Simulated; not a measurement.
## Simulated STM of 1T-HgClI, 2 layers, AB

What would an STM show on 1T-HgClI, 2 layers, AB at several biases?

Calculated with an electronic-structure code; plane-wave DFT, PBE-D4, built-in PAW, in the first sound run; inputs show where later runs differ.

## (1) Set-up

The cell holds 6 atoms: 2 I, 2 Hg and 2 Cl. Its edges and angles: a = 3.451 Å, b = 3.451 Å, c = 49.011 Å, α = 90.0°, β = 90.0°, γ = 120.0°. Vacuum lies along c.

## (2) Relaxation

The starting cell is a guess, so the in-plane lattice and the atoms are relaxed first, with the slab cut off from its images along the normal.

input.yaml

```yaml
crystal:
  lattice:
    - [3.450814, 0.0, 0.0]
    - [-1.725407, 2.9884925877, 0.0]
    - [0.0, 0.0, 49.0112202395]
  atoms:
    - { symbol: I, position: [0.6666666667, 0.3333333333, 0.4080698237] }
    - { symbol: Hg, position: [0.0, 0.0, 0.4441530017] }
    - { symbol: Cl, position: [0.3333333333, 0.6666666667, 0.4673544141] }
    - { symbol: I, position: [0.0, 0.0, 0.5326455859] }
    - { symbol: Hg, position: [0.3333333333, 0.6666666667, 0.5687287639] }
    - { symbol: Cl, position: [0.6666666667, 0.3333333333, 0.5919301763] }
  periodic: [true, true, false]
kpoints:
  mp_grid: { grid: [9, 9, 1] }
hamiltonian:
  xc: pbe
  dispersion: d4
scf:
  occupations: { method: fermi_dirac, width: 0.05 }
  convergence: { dr2_threshold: 1.0e-09 }
relax:
  f_tol: 0.015
  max_steps: 90
  cell: {}
output:
  write_potential: true
  write_density: true
  volumetric_format: npy
```

On the command line:

```sh
> dft run input.yaml --threads 2 --pin off --max-ram 3072MiB --backend cpu --events-out ev --progress --plain --runs-dir out
```

Numbers of over 12 decimals in the logs are rounded to 6 here.

The log of the run:

```text
Warning: relax.cell: scf.convergence.dr2_threshold = 1e-9 eV is looser than the 1.66008858957e-10 eV advised for a relaxation that steers and ends on the stress (1e-10 eV for each atom of the cell: 6, times the square of relax.cell.stress_2d_tol = 0.05 N/m over 19.0 Å (the atoms' height at the walk's start and 5 Å past either face), 2.630e-2 GPa, over a crystal's default 0.05). What an SCF threshold leaves in a stress goes as its square root, and in the free energy as the threshold itself, and one threshold admits the most on a small cell: [figures from the program's tests cut] Set scf.convergence.dr2_threshold to 1.66008858957e-10 eV or tighter. [rest of the remark cut]
Engine: dft, x86_64-unknown-linux-gnu
Pseudopotentials: kind: paw
Pseudopotential: I, paw, valence charge 17, recommended cutoff 420 eV (normal), I.paw
Pseudopotential: Hg, paw, valence charge 20, recommended cutoff 420 eV (normal), Hg.paw
Pseudopotential: Cl, paw, valence charge 7, recommended cutoff 420 eV (normal), Cl.paw
Functional definition: PBE
  parameter kappa = 0.804
  parameter beta = 0.066725
  exchange = pbe_x(kappa = kappa, mu = beta*pi^2/3)
  correlation = pbe_c(beta = beta)
Crystal: 6 atoms, lattice volume = 505.440 Å³
Basis set: ecut = 420 eV, 9787 PW (Γ), exchange–correlation on 48×48×720 points (8 copies of the dense FFT grid, shifted against one another)
Bands: 53, of which v1, the nominal top of the filled ones, is band 44 counted from 1 (43 counted from 0)
Symmetry: 6 space group operations
Space group: P3m1 (ITA 156), of the structure as read, at distance tolerance 8.0e-5 Å
k-points: 12 of 81 (time reversal used)
Non-local potential: I, projectors of the file, l = 0: 2, l = 1: 2, l = 2: 2, l = 3: 2
Non-local potential: Hg, projectors of the file, l = 0: 3, l = 1: 2, l = 2: 2, l = 3: 1
Non-local potential: Cl, projectors of the file, l = 0: 2, l = 1: 2, l = 2: 2
PAW form: soft (Blöchl's): semilocal exchange-correlation on the pseudo side does not see the compensation charge
PAW one-centre angular grid: I, 590 points (default); XC on 64 Gauss nodes
PAW one-centre angular grid: Hg, 590 points (default); XC on 64 Gauss nodes
PAW one-centre angular grid: Cl, 110 points (default); XC on 64 Gauss nodes
Initial density: superposition of atomic densities (neutral atoms: chi_scale 0, normalization atom), corrected by the library's trained network
Initial wavefunctions: pseudopotential atomic-orbital guess
Functional: x = pbe(κ = 0.804, μ = 0.219515), c = pbe(β = 0.066725)
SCF iter   1: F=—  HF=-44807.747936 eV  |F-HF|=—  |Δ(HF+E_count)|=         —  Δρ=2.49e-3  dr2=9.07e-2  ethr=1.77e-3  ⟨swp⟩=20.4  Hψ=5015  notcnv=0  defer=12
preconditioner: auto → LDOS  [insulator: Δε(μ)=0.359 eV  Ē_g=12.516 eV  σ=0.050 eV  W_gap=0.94  n_scr=30 (ndim 8)  ℏωp=11.9 eV  f_vac=0.742  D(μ)=0.09/eV (n_scr^D=2)  ε∞_Penn≈1.9  β→1.0]
SCF iter   2: F=—  HF=-44807.782831 eV  |F-HF|=—  |Δ(HF+E_count)|=   3.49e-2  Δρ=3.13e-3  dr2=2.87e-1  ethr=1.03e-4  ⟨swp⟩=5.2  Hψ=1852  notcnv=0  defer=31
SCF iter   3: F=—  HF=-44807.738444 eV  |F-HF|=—  |Δ(HF+E_count)|=   4.44e-2  Δρ=8.58e-4  dr2=2.02e-2  ethr=1.03e-4  ⟨swp⟩=6.2  Hψ=1653  notcnv=0  defer=31
SCF iter   4: F=—  HF=-44807.735003 eV  |F-HF|=—  |Δ(HF+E_count)|=   3.44e-3  Δρ=3.05e-4  dr2=1.86e-3  ethr=2.29e-5  ⟨swp⟩=4.1  Hψ=1467  notcnv=0  defer=31
SCF iter   5: F=—  HF=-44807.734737 eV  |F-HF|=—  |Δ(HF+E_count)|=   2.66e-4  Δρ=1.17e-4  dr2=1.86e-4  ethr=2.11e-6  ⟨swp⟩=3.3  Hψ=1182  notcnv=0  defer=31
SCF iter   6: F=—  HF=-44807.734714 eV  |F-HF|=—  |Δ(HF+E_count)|=   2.29e-5  Δρ=4.46e-5  dr2=4.79e-5  ethr=2.12e-7  ⟨swp⟩=3.5  Hψ=1306  notcnv=0  defer=31
SCF iter   7: F=—  HF=-44807.734720 eV  |F-HF|=—  |Δ(HF+E_count)|=   5.67e-6  Δρ=1.13e-5  dr2=6.65e-6  ethr=5.44e-8  ⟨swp⟩=3.0  Hψ=1149  notcnv=0  defer=31
SCF iter   8: F=—  HF=-44807.734581 eV  |F-HF|=—  |Δ(HF+E_count)|=   1.39e-4  Δρ=4.57e-6  dr2=5.04e-7  ethr=7.56e-9  ⟨swp⟩=3.2  Hψ=1161  notcnv=0  defer=31
SCF iter   9: F=—  HF=-44807.734581 eV  |F-HF|=—  |Δ(HF+E_count)|=   2.87e-9  Δρ=1.86e-6  dr2=8.31e-8  ethr=5.73e-10  ⟨swp⟩=3.0  Hψ=1243  notcnv=0  defer=31
SCF iter  10: F=—  HF=-44807.734581 eV  |F-HF|=—  |Δ(HF+E_count)|=   1.40e-8  Δρ=6.90e-7  dr2=4.70e-9  ethr=9.44e-11  ⟨swp⟩=3.1  Hψ=1031  notcnv=0  defer=31
SCF iter  11: F=-44807.734581 eV  HF=-44807.734581 eV  |F-HF|=2.76e-9  |Δ(HF+E_count)|=   8.48e-9  Δρ=2.90e-7  dr2=6.33e-10  ethr=1.14e-12  ⟨swp⟩=14.0  Hψ=5283  notcnv=0
SCF 1 converged in 11 iterations: F = -44807.734581 eV  dr2 = 6.33e-10
  greatest PAW one-centre occupation: 1.000 electrons in one spin orbital (limit 2), on the Hg atom at site 1 (counted from 0), in its partial waves of l = 0
relax step   1: F+E_penalty+E_count = -44807.73458064 eV  Δ(F+E_penalty+E_count) = +0.000e0 eV  max|allowed force component| = 6.535e0 eV/Å  Δτ_max = 0.0000 Å  P = +67.953 N/m  Ω = 505.440 Å³  fix = [c, alpha, beta]  reactions: c +0.000 N/m  (11 SCF iters, accepted)
Crystal: 6 atoms, lattice volume = 531.707 Å³
Basis set: ecut = 420 eV, 10333 PW (Γ), exchange–correlation on 48×48×720 points (8 copies of the dense FFT grid, shifted against one another)
Initial density: handed on by an earlier stage of this run
Initial wavefunctions: those handed on with the density
iter 1 solved again at ethr=4.18e-4 eV; its pass at ethr=3.10e-3 eV (dr2=3.68e-1 eV) is discarded
SCF iter   1: F=—  HF=-44812.188162 eV  |F-HF|=—  |Δ(HF+E_count)|=         —  Δρ=4.30e-3  dr2=3.82e-1  ethr=4.18e-4  ⟨swp⟩=4.7  Hψ=4352  notcnv=0
preconditioner: auto → LDOS  [insulator: Δε(μ)=0.170 eV  Ē_g=11.802 eV  σ=0.050 eV  W_gap=0.52  n_scr=30 (ndim 8)  ℏωp=11.6 eV  f_vac=0.736  D(μ)=1.42/eV (n_scr^D=10)  ε∞_Penn≈2.0  β→1.0]
SCF iter   2: F=—  HF=-44812.179575 eV  |F-HF|=—  |Δ(HF+E_count)|=   8.59e-3  Δρ=2.55e-3  dr2=9.60e-2  ethr=4.18e-4  ⟨swp⟩=4.2  Hψ=1454  notcnv=0  defer=9
SCF iter   3: F=—  HF=-44812.167975 eV  |F-HF|=—  |Δ(HF+E_count)|=   1.16e-2  Δρ=1.48e-3  dr2=3.03e-2  ethr=1.09e-4  ⟨swp⟩=3.5  Hψ=1428  notcnv=0  defer=32
SCF iter   4: F=—  HF=-44812.160743 eV  |F-HF|=—  |Δ(HF+E_count)|=   7.23e-3  Δρ=5.75e-4  dr2=4.71e-3  ethr=3.44e-5  ⟨swp⟩=3.2  Hψ=1237  notcnv=0  defer=32
SCF iter   5: F=—  HF=-44812.159939 eV  |F-HF|=—  |Δ(HF+E_count)|=   8.04e-4  Δρ=1.37e-4  dr2=8.96e-4  ethr=5.36e-6  ⟨swp⟩=3.2  Hψ=1273  notcnv=0  defer=32
SCF iter   6: F=—  HF=-44812.159839 eV  |F-HF|=—  |Δ(HF+E_count)|=   1.00e-4  Δρ=4.37e-5  dr2=1.02e-4  ethr=1.02e-6  ⟨swp⟩=3.1  Hψ=967  notcnv=0  defer=32
[...]
relax step  11: F+E_penalty+E_count = -44815.50070552 eV  Δ(F+E_penalty+E_count) = -5.711e-3 eV  max|allowed force component| = 1.903e-2 eV/Å  Δτ_max = 0.0741 Å  P = -0.065 N/m  Ω = 728.147 Å³  energy of the carried Pulay correction = -1.575e-3 eV  fix = [c, alpha, beta]  reactions: c -0.000 N/m  (10 SCF iters, accepted)
relax step  12: F+E_penalty+E_count = -44815.50116425 eV  Δ(F+E_penalty+E_count) = -4.587e-4 eV  max|allowed force component| = 2.313e-3 eV/Å  Δτ_max = 0.0232 Å  P = -0.003 N/m  Ω = 727.315 Å³  energy of the carried Pulay correction = -1.540e-3 eV  fix = [c, alpha, beta]  reactions: c -0.000 N/m  (9 SCF iters, accepted)
Basis set: ecut = 420 eV, 14011 PW (Γ), exchange–correlation on 60×60×720 points (8 copies of the dense FFT grid, shifted against one another)
iter 1 solved again at ethr=1.33e-6 eV; its pass at ethr=3.10e-3 eV (dr2=1.17e-3 eV) is discarded
SCF iter   1: F=—  HF=-44815.475564 eV  |F-HF|=—  |Δ(HF+E_count)|=         —  Δρ=3.07e-4  dr2=2.07e-5  ethr=1.33e-6  ⟨swp⟩=5.7  Hψ=6686  notcnv=0  defer=1
preconditioner: auto → Resta (q_TF=auto, 1.919 Å⁻¹)  ε∞=1.9  [insulator: Δε(μ)=0.850 eV  Ē_g=10.588 eV  σ=0.050 eV  W_gap=1.00  n_scr=106 (ndim 8)  ℏωp=9.9 eV  f_vac=0.738  D(μ)=0.00/eV (n_scr^D=0)  ε∞_Penn≈1.9  vacuum switching on, ρ_ref=8.1e-3 e/Å³]
SCF iter   2: F=—  HF=-44815.493479 eV  |F-HF|=—  |Δ(HF+E_count)|=   1.79e-2  Δρ=1.54e-4  dr2=6.48e-6  ethr=2.35e-8  ⟨swp⟩=3.7  Hψ=1507  notcnv=0  defer=1
SCF iter   3: F=—  HF=-44815.500683 eV  |F-HF|=—  |Δ(HF+E_count)|=   7.20e-3  Δρ=5.75e-5  dr2=4.55e-6  ethr=7.37e-9  ⟨swp⟩=3.8  Hψ=1255  notcnv=0  defer=2
SCF iter   4: F=—  HF=-44815.502224 eV  |F-HF|=—  |Δ(HF+E_count)|=   1.54e-3  Δρ=1.56e-5  dr2=7.49e-7  ethr=5.17e-9  ⟨swp⟩=2.8  Hψ=974  notcnv=0  defer=3
SCF iter   5: F=—  HF=-44815.502402 eV  |F-HF|=—  |Δ(HF+E_count)|=   1.78e-4  Δρ=4.45e-6  dr2=5.04e-8  ethr=8.51e-10  ⟨swp⟩=2.8  Hψ=971  notcnv=0  defer=4
SCF iter   6: F=—  HF=-44815.502429 eV  |F-HF|=—  |Δ(HF+E_count)|=   2.76e-5  Δρ=9.86e-7  dr2=9.57e-9  ethr=5.72e-11  ⟨swp⟩=3.2  Hψ=1264  notcnv=0  defer=6
SCF iter   7: F=—  HF=-44815.502432 eV  |F-HF|=—  |Δ(HF+E_count)|=   2.58e-6  Δρ=4.04e-7  dr2=7.05e-9  ethr=1.09e-11  ⟨swp⟩=3.1  Hψ=1013  notcnv=0  defer=6
iter 8 met the thresholds in force, and the SCF goes on: an eigenvalue changes by 4.49 meV, over its tolerance of 1.14 meV (output.eigenvalues, Limitations)
SCF iter   8: F=-44815.502432 eV  HF=-44815.502432 eV  |F-HF|=4.37e-8  |Δ(HF+E_count)|=   1.41e-7  Δρ=1.62e-7  dr2=5.69e-10  ethr=1.14e-12  ⟨swp⟩=29.8  Hψ=5695  notcnv=0
iter 9 met the thresholds in force, and the SCF goes on: an eigenvalue changes by 2.90 meV, over its tolerance of 1.04 meV (output.eigenvalues, Limitations)
SCF iter   9: F=-44815.502432 eV  HF=-44815.502432 eV  |F-HF|=4.86e-9  |Δ(HF+E_count)|=   3.97e-8  Δρ=5.00e-8  dr2=4.55e-11  ethr=1.00e-12  ⟨swp⟩=10.6  Hψ=3730  notcnv=0
Mixer restart at iter 9: flushing history
SCF iter  10: F=-44815.502432 eV  HF=-44815.502432 eV  |F-HF|=1.32e-9  |Δ(HF+E_count)|=   4.53e-9  Δρ=1.02e-7  dr2=9.76e-10  ethr=1.00e-12  ⟨swp⟩=9.0  Hψ=3825  notcnv=0
SCF 13 converged in 10 iterations: F = -44815.502432 eV  dr2 = 9.76e-10
relax step  13: F+E_penalty+E_count = -44815.50243199 eV  Δ(F+E_penalty+E_count) = -1.268e-3 eV  max|allowed force component| = 2.337e-3 eV/Å  Δτ_max = 0.0000 Å  P = -0.016 N/m  Ω = 727.315 Å³  fix = [c, alpha, beta]  reactions: c -0.000 N/m  stress off target by 1.57e-2 N/m on what of the cell is left free  SCF on the basis re-selected at this cell (its energy is not comparable with the rows above)  (10 SCF iters)
basis re-selected at this cell: Δ(F+E_penalty+E_count) = -1.268e-3 eV, ΔP = -0.013 N/m vs the last step (what re-selecting the basis moved, of the pressure what is left beyond the Pulay correction that the steps carried, after the strain that the cell walked since its last selection, with what the two solves' SCF thresholds leave and, on support functions, any second-order correction that the steps lacked; it is no measure of the basis error at this ecutwfc). The dense FFT grid was sized anew with the basis: this SCF ran on 30×30×360 points, the steps before it on 27×27×360, so part of this shift can come from that change (see relax.cell in the input reference). [rest of the remark cut]
WARN: The output density's exchange-correlation potential varies sharply where the density is thin. Do not read a vacuum level from v_tot or v_xc, or from such a field of the output density. On a cell that repeats whose density bears no net charge and no dipole along the vacuum's axis use v_es (v_loc + v_h of the components); under efield.dipole_correction with no amplitude use v_es + v_field, which holds any externa [...]
SCF converged after 10 iterations
an eigenvalue changed by more than its tolerance at an iteration that met the thresholds in force, so the SCF went on 2 times, its first undamped step at iteration 9: the last check found none over its tolerance
Free energy (F): -44815.502432 eV
Harris-Foulkes:  -44815.502432 eV  (|F-HF|=1.32e-9)
Internal energy: -44815.502417 eV  (E = F + TS)
E sigma→0 (E₀):  -44815.502425 eV
Entropy (-TS):   -0.000015 eV (-0.002 meV/atom)
Fermi energy:    -5.574445 eV
--- Per-component energies (eV) ---
  E_band       = -2911.494986
  E_kinetic    = 1901.878004
  E_local      = -406292.091214  (includes V_loc(G=0)·N_el)
  E_nonlocal   = 24.334758
  E_hartree    = 202090.251860
  E_xc         = -907.106303
  E_vxc        = -1020.291305  (∫ρ·V_xc dr)
  E_paw        = -30838.965547  (= ΣΔE_a)
  E_vpaw       = -1705.834316  (= ΣTr[D̂ρ^β])
  E_aug_tail   = 0.002075  (compensation charges beyond the density's cutoff)
  E_ewald      = 189207.790964
  E_disp       = -1.597014  (pairwise vdW)
  E_smearing   = -0.000015  (= −TS)
  E_closure    = 0.000000  (closes the sum)
  Σ components = -44815.502432   (vs F -44815.502432, Δ=0.00e0)
--- Forces (eV/Å), atoms counted from 1 ---
  atom   1  I     -0.00000000    -0.00000000    -0.00063531
  atom   2  Hg    -0.00000000    -0.00000000     0.00119641
  atom   3  Cl     0.00000000     0.00000000     0.00030706
  atom   4  I      0.00000000    -0.00000000    -0.00001019
  atom   5  Hg     0.00000000    -0.00000000    -0.00233702
  atom   6  Cl    -0.00000000     0.00000000     0.00148087
  max |Σ_I F_I| component: 1.83e-6 eV/Å
--- 2D stress c σ (N/m, compression-positive) ---
       -0.015704      -0.000000       0.000000
       -0.000000      -0.015704       0.000000
        0.000000       0.000000      -0.000000
  P = ½ c Tr σ = -0.0157 N/m
--- Band table (eV; the first three rows and the last of 12) ---
  k-point 0: bands = [... 40 lower, -6.6989, -6.6989, -6.0117, -6.0117, -5.1595, -4.1785, -2.0227, -1.2881, ... 5 higher]
  k-point 1: bands = [... 40 lower, -7.1431, -6.7725, -6.4322, -6.0830, -4.8678, -4.0148, -1.6018, -1.0722, ... 5 higher]
  k-point 2: bands = [... 40 lower, -7.4582, -6.9239, -6.9137, -6.2274, -4.5940, -3.8694, -1.4974, -0.7583, ... 5 higher]
  k-point 11: bands = [... 40 lower, -7.8636, -7.4076, -7.1227, -6.6641, -4.6060, -3.8652, -0.6466, -0.1938, ... 5 higher]
  the weakly bound empty levels are not read free of the cell's end (no_gap_told)
--- Relaxed structure (11 steps of the walk, 11 accepted, 2 SCFs on fresh bases) ---
  F+E_penalty+E_count = -44815.50243199 eV   max|allowed force component| = 2.337e-3 eV/Å   (the final SCF, on the basis selected at the relaxed cell)
  cell:  # Å, volume = 727.3153 Å³
    - [4.139504, 0, 0]
    - [-2.069752, 3.584916, 0]
    - [0, 0, 49.0112202395]
  atoms:
    - { symbol: I, position: [0.666667, 0.333333, 0.404038] }
    - { symbol: Hg, position: [0, 0, 0.440761] }
    - { symbol: Cl, position: [0.333333, 0.666667, 0.469005] }
    - { symbol: I, position: [0, 0, 0.532495] }
    - { symbol: Hg, position: [0.333333, 0.666667, 0.569071] }
    - { symbol: Cl, position: [0.666667, 0.333333, 0.597512] }
```

The job ended after 2.6 min (2 threads of Intel Xeon Platinum 8559C (Emerald Rapids), shared host; peak memory 1.1 GiB).

Step by step:

| step | energy less that of the first step (eV) | largest force component (eV/Å) | volume (Å³) |
| --- | --- | --- | --- |
| 1 | 0.0000 | 6.5355 | 505.44 |
| 2 | -4.4251 | 3.3513 | 531.71 |
| 3 | -6.5126 | 1.4678 | 583.41 |
| 4 | -7.3902 | 0.5250 | 637.60 |
| 5 | -7.6025 | 0.2911 | 695.63 |
| 6 | -7.6223 | 0.1550 | 690.43 |
| 7 | -7.6278 | 0.0129 | 690.01 |
| 8 | -7.6279 | 0.0081 | 689.75 |
| 9* | -7.7245 | 0.0067 | 689.75 |
| 10 | -7.7604 | 0.0499 | 713.55 |
| 11 | -7.7661 | 0.0190 | 728.15 |
| 12 | -7.7666 | 0.0023 | 727.32 |
| 13* | -7.7679 | 0.0023 | 727.32 |

Relaxation steps marked * repeat the geometry before them on a plane-wave basis chosen anew for their cell, so energy and pressure can jump there.

The run keeps the 6 symmetry operations that it works with, so distortions that break them were not tested.

| cell as run | before | after | change |
| --- | --- | --- | --- |
| a (Å) | 3.451 | 4.140 | +20.0 % |
| b (Å) | 3.451 | 4.140 | +20.0 % |

The atoms that moved most (Å, along periodic axes as changes of fractional coordinates times the final cell, across vacuum about the mean position):

| atom | dx | dy | dz | length |
| --- | --- | --- | --- | --- |
| Cl6 | 0.000 | 0.000 | 0.274 | 0.274 |
| I1 | 0.000 | 0.000 | -0.198 | 0.198 |
| Hg2 | 0.000 | 0.000 | -0.166 | 0.166 |
| Cl3 | 0.000 | 0.000 | 0.081 | 0.081 |
| Hg5 | 0.000 | 0.000 | 0.017 | 0.017 |
| I4 | 0.000 | 0.000 | -0.007 | 0.007 |

The relaxed structure:

```cif
data_structure
_symmetry_space_group_name_H-M 'P 1'
_symmetry_Int_Tables_number 1
_cell_length_a 4.1395
_cell_length_b 4.1395
_cell_length_c 49.0112
_cell_angle_alpha 90.000
_cell_angle_beta 90.000
_cell_angle_gamma 120.000
_cell_volume 727.32
loop_
_atom_site_label
_atom_site_type_symbol
_atom_site_fract_x
_atom_site_fract_y
_atom_site_fract_z
_atom_site_occupancy
I1 I 0.66667 0.33333 0.40404 1
Hg2 Hg 0.00000 0.00000 0.44076 1
Cl3 Cl 0.33333 0.66667 0.46900 1
I4 I 0.00000 0.00000 0.53249 1
Hg5 Hg 0.33333 0.66667 0.56907 1
Cl6 Cl 0.66667 0.33333 0.59751 1
```

The lattice constant a goes from 3.451 to 4.140 Å.

(Continued in part 2 of 3.)

[Logs are printed without paths, hosts, clocks, repeated set-up lines and the standing remarks that a program may print on its own settings, such as how far it seeks lower states.]

[Hosts, paths, dates, database ids (printed as entryN), source tags and the programs' standing remarks are cut or masked in the printed files.]
